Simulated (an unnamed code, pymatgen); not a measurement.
# What does SiW look like in a diffractometer?

```cif
data_sample
_cell_length_a 3.05664
_cell_length_b 3.05664
_cell_length_c 3.05664
_cell_angle_alpha 90.0000
_cell_angle_beta 90.0000
_cell_angle_gamma 90.0000
_space_group_name_H-M_alt 'Pm-3m'
_space_group_IT_number 221
loop_
_space_group_symop_operation_xyz
  'x,y,z'
  '-x,-y,-z'
  '-y,x,z'
  'y,-x,-z'
  '-x,-y,z'
  'x,y,-z'
  'y,-x,z'
  '-y,x,-z'
  'x,-y,-z'
  '-x,y,z'
  '-y,-x,-z'
  'y,x,z'
  '-x,y,-z'
  'x,-y,z'
  'y,x,-z'
  '-y,-x,z'
  'z,x,y'
  '-z,-x,-y'
  'z,-y,x'
  '-z,y,-x'
  'z,-x,-y'
  '-z,x,y'
  'z,y,-x'
  '-z,-y,x'
  '-z,x,-y'
  'z,-x,y'
  '-z,-y,-x'
  'z,y,x'
  '-z,-x,y'
  'z,x,-y'
  '-z,y,x'
  'z,-y,-x'
  'y,z,x'
  '-y,-z,-x'
  'x,z,-y'
  '-x,-z,y'
  '-y,z,-x'
  'y,-z,x'
  '-x,z,y'
  'x,-z,-y'
  '-y,-z,x'
  'y,z,-x'
  '-x,-z,-y'
  'x,z,y'
  'y,-z,-x'
  '-y,z,x'
  'x,-z,y'
  '-x,z,-y'
loop_
_atom_site_label
_atom_site_type_symbol
_atom_site_fract_x
_atom_site_fract_y
_atom_site_fract_z
_atom_site_occupancy
  W1 W 0.000000 0.000000 0.000000 1
  Si1 Si 0.500000 0.500000 0.500000 1
```

A made-up structure: cell and coordinates come from a PBE relaxation of a made-up starting structure.

Predict the lines for neutrons of λ = 1.1545 Å, 1° to 90° (lines of intensity 0.1 or more), with isotropic B of 0.62 Å² (W) and 1.12 Å² (Si).

```tsv
2θ (°)	d (Å)	I	hkl
21.771	3.0566	0.8	100
30.981	2.1614	100.0	110
38.186	1.7648	0.4	111
44.383	1.5283	23.8	200
49.958	1.3670	0.9	210
55.109	1.2479	60.5	211
64.573	1.0807	21.8	220
69.020	1.0189	0.9	221, 300
73.339	0.9666	33.5	310
77.562	0.9216	0.7	311
81.718	0.8824	9.0	222
85.830	0.8478	0.7	320
89.921	0.8169	45.5	321
```

The strongest lines are 110 at 30.98°, 211 at 55.11° and 321 at 89.92°. These are simulated lines (pymatgen; kinematic powder neutron diffraction, constant wavelength, bound coherent scattering lengths of natural elements, Lorentz factor 1/(sin² θ cos θ), nuclear scattering alone).

Intensity goes as |F|² × multiplicity × Lorentz factor, with F = Σ b exp(−B s²) × Σ exp 2πi(hx + ky + lz) over the elements, s = sin θ/λ (b in fm):

| hkl | s (Å⁻¹) | W: b·T × phase sum | Si: b·T × phase sum | abs F | m | L | I |
| --- | --- | --- | --- | --- | --- | --- | --- |
| 110 | 0.231 | 4.70 × (1.00) | 3.91 × (1.00) | 8.6 | 12 | 14.5 | 100.0 |
| 220 | 0.463 | 4.26 × (1.00) | 3.26 × (1.00) | 7.5 | 12 | 4.1 | 21.7 |
| 200 | 0.327 | 4.55 × (1.00) | 3.68 × (1.00) | 8.2 | 6 | 7.6 | 23.8 |

For 110, |F| is 100 % of what all atoms in phase would give; for 220 it is 100 %.

Measured cost of the runs behind these results (SiW), all on 4 threads of Arm Neoverse V2, shared host:

| program | run | level | atoms | k-mesh | cutoff | wall time |
| --- | --- | --- | --- | --- | --- | --- |
| pymatgen | neutron powder pattern | – | – | – | – | 1.1 s |
| unnamed code | cell relaxation | PBE | 2 | 8×8×8 | 420 eV | 1.7 s |

[Logs are printed without paths, hosts, clocks, repeated set-up lines and the standing remarks that a program may print on its own settings, such as how far it seeks lower states.]

[A formula made up here can match a known compound.]
